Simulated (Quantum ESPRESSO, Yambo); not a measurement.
# GeH (chair-type functionalised monolayer): G0W0 with Yambo, start to end, part 3 of 3

Aim: the G0W0 gap of GeH (chair-type functionalised monolayer) on PBE, step by step.

Quantum ESPRESSO 7.5 and Yambo 5.3.0; PBE and many-body steps on it, plane waves. Known limits of the many-body steps: not at the basis limit; no spin-orbit coupling.

So far. Step 3 (Bands along the symmetry lines): The gap is 1.009 eV, as in the run before at this level. Step 4 (Empty states on the mesh, 6×6×1 mesh, 92 bands): On this mesh the gap is 1.009 eV.

### 6. Screening and self-energy, 6×6×1 mesh, 92 bands, screening to 88.4 eV

Now the one-shot GW correction: screening in the RPA, then the self-energy of the levels asked for.

This step: G0W0 on PBE, plane waves, norm-conserving pseudopotentials.

File gw1.in:

```
HF_and_locXC
gw0
dyson
ppa
em1d
rim_cut
rim_w
RandQpts= 3000000
RandGvec= 100 RL
CUTGeo= "slab z"
RandGvecW= 9 RL
EXXRLvcs= 116 Ry
VXCRLvcs= 464 Ry
Chimod= "HARTREE"
% BndsRnXp
 1 | 92 |
%
NGsBlkXp= 6.5 Ry
% LongDrXp
 1 | 1 | 0 |
%
% GbndRnge
 1 | 92 |
%
DysSolver= "n"
ExtendOut
PPAPntXp= 27.21138 eV
% QPkrange
 1 | 1 | 22 | 25 |
%
```

The run is started by

```console
$ OMP_NUM_THREADS=2 mpirun -n 4 yambo -F gw1.in -J gw1 -C gw1 > gw1.log
```

What it wrote:

```text
 Yambo, version 5.3.0

 [02] CORE Variables Setup
 =========================

  [... cell, symmetries and grids as in the set-up ...]

  [02.05] Energies & Occupations
  ==============================

  [X] === General ===
  [X] Electronic Temperature                        :  0.000000  0.000000 [eV K]
  [X] Bosonic    Temperature                        :  0.000000  0.000000 [eV K]
  [X] Finite Temperature mode                       : no
  [X] El. density                                   :  0.18854E+24 [cm-3]
  [X] Fermi Level                                   : -2.091056 [eV]

  [X] === Gaps and Widths ===
  [X] Conduction Band Min                           :  1.009180 [eV]
  [X] Valence Band Max                              :  0.000000 [eV]
  [X] Filled Bands                                  :  23
  [X] Empty Bands                                   :   24   92
  [X] Direct Gap                                    :  1.009180 [eV]
  [X] Direct Gap localized at k                     :  1
  [X] Indirect Gap                                  :  1.009180 [eV]
  [X] Indirect Gap between kpts                     :  1  1
  [X] Last valence band width                       :  3.002854 [eV]
  [X] 1st conduction band width                     :  3.376296 [eV]

 [03] Transferred momenta grid and indexing
 ==========================================

 IBZ Q-points                                      :   7
 BZ  Q-points                                      :   36

 K/Q-points units:
 rlu = crystal or reduced units; cc = cartesian coordinates; iku = interal k-units

 Q [1]          [rlu]:  0.000000  0.000000  0.000000
 Q [2]          [rlu]: -0.10271E-16  0.16667       0.0000
 Q [3]          [rlu]: -0.20543E-16  0.33333       0.0000
 Q [4]          [rlu]:  0.30814E-16 -0.50000       0.0000
 Q [5]          [rlu]:  0.166667  0.166667  0.000000
 Q [6]          [rlu]:  0.166667  0.333333  0.000000
 Q [7]          [rlu]:  0.333333  0.333333  0.000000

 [04] Coloumb potential Random Integration (RIM)
 ===============================================

 Performing RIM of v_slab

  [04.01] RIM initialization
  ==========================

  * Diagonal components only detected *

  8 x (sBL volume)        :  0.033479 [a.u.]
  sBZ random points       :  3000000
  Points outside the sBZ  :  24000829
  RL volume               :  0.150656 [a.u.]
  Integrated volume       :  0.150651 [a.u.]

  [04.02] RIM integrals
  =====================

  Gamma point sphere radius             :  0.036908 [a.u.]
  Points outside the sphere             :  2398884
  [Int_sBZ(q=0) 1/q^2]*(Vol_sBZ)^(-1/3) =:  7.533555
                                 should be <:  7.795600

  Summary of Coulomb integrals for non-metallic bands |Q|[au] RIM/Bare

  Q [1] 0.100000E-4 0.966386 * Q [2] 0.157185 1.019270
  Q [5] 0.272252 1.030623 * Q [3] 0.314369 1.027156
  Q [6] 0.415872 1.018697 * Q [4] 0.471554 1.014887
  Q [7] 0.544504 1.011569
  Non-periodic chartesian directions : none
  Optical renormalization            :  32.12534 [au]
  Polarizability dimension           : length

 [05] Coloumb potential CutOffslab
 =================================

 Cut directionsZ
 Slab Cutoff:Z
 Symmetry test passed : yes

 [06] Dipoles
 ============

  [06.01] Setup: observables and procedures
  =========================================

 [07] Dynamic Dielectric Matrix (PPA)
 ====================================

 [WR./gw1//ndb.pp]---------------------------------------------------------------
  Brillouin Zone Q/K grids (IBZ/BZ)                :    7   36    7   36
  RL vectors                                       :   39853 [WF]
  Coulomb cutoff potential                         : slab z
  Electronic Temperature                           :  0.000000 [K]
  Bosonic    Temperature                           :  0.000000 [K]
  PPA    diel. fun.  energies                      : Perdew, Burke & Ernzerhof(X)+Perdew, Burke & Ernzerhof(C)
  wavefunctions                                    : Perdew, Burke & Ernzerhof(X)+Perdew, Burke & Ernzerhof(C)
  Global Gauge                                     : length
  X matrix size                                    :   379
  X band range                                     :    1   92
  X e/h energy range                               : -1.000000 -1.000000 [eV]
  X Time ordering                                  : R
  X Hxc Kernel                                     : HARTREE
  X Drude frequency                                :  0.000000  0.000000
  X poles                                          :  100.0000 [o/o]
  RL vectors in the sum                            :   39853
  [r,Vnl] included                                 : yes
  Field direction                                  :  0.707107E-5  0.707107E-5   0.00000
  BZ energy Double Grid                            : no
  BZ energy DbGd points                            : 0
  BZ Q point size factor                           : -1.000000
  X Optical Averaged directions                    : none

 [08] Local Exchange-Correlation + Non-Local Fock
 ================================================

 [VXC] Plane waves :  277967
 [EXS] Plane waves :   34749

 QP @ state[ 1 ] K range:  1  1
 QP @ state[ 1 ] b range:  22  25

 [xc] Functional : Perdew, Burke & Ernzerhof(X)+Perdew, Burke & Ernzerhof(C)
 [xc] LIBXC used to calculate xc functional
  PP Number of Atomic Species                      :  2
  NLCC RL compoments                               :  277967
  PP Number of Atomic Species                      :  2
  NLCC RL compoments                               :  277967

 [xc] E_xc :  -46.89983 [Ha]
      E_xc :  -93.79967 [Ry]

  Local XC kind (lXC) : Perdew, Burke & Ernzerhof(X)+Perdew, Burke & Ernzerhof(C)
  Non-Local XC kind (nlXC) : Hartree-Fock

  Corrections @ K [1] :  [eV]
 <22|nlXC|22> = -14.34808 -0.12942E-16 <22|lXC|22> = -13.05263 -0.37763E-15
 <23|nlXC|23> = -14.34812 -0.37563E-18 <23|lXC|23> = -13.05265 -0.18882E-15
 <24|nlXC|24> = -9.604012  0.94429E-18 <24|lXC|24> = -12.89363  0.37763E-15
 <25|nlXC|25> = -2.990922 -0.30396E-18 <25|lXC|25> = -5.998383  0.94408E-16

 [09] Dyson equation: Newton solver
 ==================================

  [09.01] RIM-W interpolation
  ===========================

  [WARNING] RIM-W works only for 2D semiconductors with slab cutoff
  Found compatible q grid: 2D
  q_min[ 1 ]:  0.16667      0.60464E-11   0.0000     [rlu]
   0.166667  0.083333  0.000000 [iku]
  q_min[ 2 ]:  0.39962E-11  0.16667       0.0000     [rlu]
  -0.73130E-12  0.16667       0.0000     [iku]
  G-vectors :   9
  G-vectors loaded:   63
  Number of interpolated frequencies:  2

  Evaluating coefficients q = 0
  Evaluating coefficients q = 0

  [09.02] RIM-W integrals
  =======================

  8 x (sBL volume)        :  0.033479 [a.u.]
  sBZ random points       :  3000000
  Points outside the sBZ  :  24000829
  RL volume               :  0.150656 [a.u.]
  Integrated volume       :  0.150651 [a.u.]

  [09.03] RIM integrals
  =====================

  Comparison between head Wc = W - v averages: < Wc > [au] RIM-W/RIM

   < -Wc [Q = 1] > 0.347690E-1 0.767457E-4 * < -Wc [Q = 2] > 0.003591 0.003417
   < -Wc [Q = 3] > 0.598839E-3 0.582594E-3 * < -Wc [Q = 4] > 0.194841E-3 0.191925E-3
   < -Wc [Q = 5] > 0.897819E-3 0.870865E-3 * < -Wc [Q = 6] > 0.283227E-3 0.279293E-3
   < -Wc [Q = 7] > 0.133574E-3 0.132600E-3

  Comparison between head Wc = W - v averages: < Wc > [au] RIM-W/RIM

   < -Wc [G = 1,G`=0] > 0.347690E-1 0.767457E-4 * < -Wc [G = 2,G`=0] >-0.001725 0.000000
   < -Wc [G = 3,G`=0] >-0.001725 0.000000 * < -Wc [G = 4,G`=0] > 0.118064E-3  0.00000
   < -Wc [G = 5,G`=0] > 0.118051E-3  0.00000 * < -Wc [G = 6,G`=0] >-0.301881E-4  0.00000
   < -Wc [G = 7,G`=0] >-0.301746E-4  0.00000 * < -Wc [G = 8,G`=0] > 0.261163E-6  0.00000
   < -Wc [G = 9,G`=0] > 0.259950E-6  0.00000

 [10] G0W0 (W PPA)
 =================

 [  GW  ] Bands range     :    1   92
 [GW/PPA] G damping       :  0.100000 [eV]

 QP @ state[ 1 ] K range:  1  1
 QP @ state[ 1 ] b range:  22  25

  Sc/G bands                                       :    1   92
  Sc/G damping                                     :  0.100000 ev
  Sc bands terminator                              : no
  Sx RL components                                 :   34749

  QP @ state[ 1 ] K range                          :  1  1
  QP @ state[ 1 ] b range                          :  22  25
  GF energies kind                                 : Perdew, Burke & Ernzerhof(X)+Perdew, Burke & Ernzerhof(C)
  GF WF`s kind                                     : Perdew, Burke & Ernzerhof(X)+Perdew, Burke & Ernzerhof(C)
  Xs energies kind                                 : Perdew, Burke & Ernzerhof(X)+Perdew, Burke & Ernzerhof(C)
  Xs WF`s kind                                     : Perdew, Burke & Ernzerhof(X)+Perdew, Burke & Ernzerhof(C)

 [14] Game Over & Game summary
```

This step gave:

* G0W0 gap on the points computed: 2.126 eV
* starting gap on the mesh: 1.009 eV
* k of the valence top: 0, 0, 0
* k of the conduction bottom: 0, 0, 0
* least direct G0W0 gap on the computed points: 2.126 eV
* Z at the valence top: 0.7168
* Z at the conduction bottom: 0.7167

The gap on the mesh goes from 1.01 eV to 2.13 eV, a correction of +1.12 eV.

Limits: finite bands, cutoff and mesh; no spin-orbit coupling. v1 is the top filled band, c1 the lowest empty one. The levels before and after the correction (eV, zero at the valence-band top of each column):

|  | conduction bottom | valence top |
| --- | --- | --- |
| Kohn-Sham | 1.01 | 0.00 |
| G0W0 | 2.13 | 0.00 |

|  | level | energy (eV) |
| --- | --- | --- |
| Kohn-Sham | Γ v2-v1 | 0.000 |
| Kohn-Sham | Γ c1 | 1.009 |
| Kohn-Sham | Γ c2 | 3.865 |
| G0W0 | Γ v2-v1 | 0.000 |
| G0W0 | Γ c1 | 2.126 |
| G0W0 | Γ c2 | 4.684 |

### 7. Where the time went

Times are wall times on the hardware named with each run, good to a factor of about two.

| step | time | memory (GiB) |
| --- | --- | --- |
| ground state | 45 s | 2.1 |
| bands along the symmetry lines | 20 s | 1.8 |
| empty states on the mesh | 34 s | 1.7 |

### 8. Outcome

```yaml
pbe_gap: 1.01 eV, direct
g0w0_gap_on_the_mesh: 2.13 eV
gw_settings: 6×6×1 mesh, 92 bands, screening to 88.4 eV, Godby-Needs plasmon pole
known_limits: not at the basis limit; no spin-orbit coupling
```

In words: G0W0 moves the gap on the mesh from 1.01 eV to 2.13 eV (+1.12 eV), with Z of 0.72 and 0.72 at the edges. Only 1 of the mesh's irreducible points was corrected, so a valley elsewhere could overtake. The dearest step here is «screening and self-energy». Bands and cutoff are finite, so the gap is not at the basis limit. The miss can reach some tenths of an eV and take either sign; the mesh is an error of its own. In the G0W0 run levels were corrected at 1 k point alone, so a gap called «on the mesh» is the least over those, and an edge elsewhere would be missed. The many-body steps are scalar-relativistic: spin-orbit coupling is not in them.

[Paths, hosts, dates, memory and timing lines, banners, echoed tables and standing remarks are left out of the program output.]

[Logs are printed without paths, hosts, clocks, repeated set-up lines and the standing remarks that a program may print on its own settings, such as how far it seeks lower states.]

[Runs of the session that timed out or met a known fault of the program may be left out.]

[Hosts, paths, dates, database ids (printed as entryN), source tags and the programs' standing remarks are cut or masked in the printed files.]
